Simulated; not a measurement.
# Calculated records

```
Lattice dynamics of (GaAs)3(CuCl)1 [001] superlattice, started as zinc blende
1.0
     2.82449    2.82449    0.00000
    -2.87976    2.87976    0.00000
     0.00000    0.00000   11.07129
As Cl Cu Ga
3 1 1 3
Direct
  0.50000 0.00000 0.12224
  0.00000 0.50000 0.37788
  0.50000 0.00000 0.63279
  0.00000 0.50000 0.87842
  0.50000 0.50000 0.72796
  0.00000 0.00000 0.99904
  0.50000 0.50000 0.25333
  0.00000 0.00000 0.50835
# method: DFT PBEsol, scalar-relativistic, plane waves, PAW
# program: unnamed code
# settings of one run: cutoff 420 eV, 12×12×4 k-mesh, Methfessel-Paxton occupations, smearing width 0.2 eV
# cost: 1 run, 23 min in all on 8 threads of Arm Neoverse N1, shared host (the runs of this entry)
# notes: The structure was built from a prototype and need not be the compound’s stable phase. This run has no spin polarisation, although Cu can carry a moment. With no gap, or one that is small against the smearing, the frequencies hang on the k mesh and the smearing, most of all near Kohn anomalies. A semilocal functional can close a gap that the real compound would have, so the metallic treatment may be an artefact of the level. The starting cell was built on a prototype and not taken from a measurement, so the phase need not exist. These are harmonic frequencies at zero temperature: anharmonic shifts, linewidths and thermal expansion are left out.
# space group (within 0.01 Å): Pmm2
# volume per atom: 22.5 Å³
# electronic character: no gap on this mesh
# highest optical mode at the zone centre (no LO-TO term): 282 cm⁻¹
# lowest optical zone-centre mode: -44.9 cm⁻¹
# imaginary modes at Γ (the only wavevector solved): yes
```

[Logs are printed without paths, hosts, clocks, repeated set-up lines and the standing remarks that a program may print on its own settings, such as how far it seeks lower states.]

[Hosts, paths, dates, database ids (printed as entryN), source tags and the programs' standing remarks are cut or masked in the printed files.]
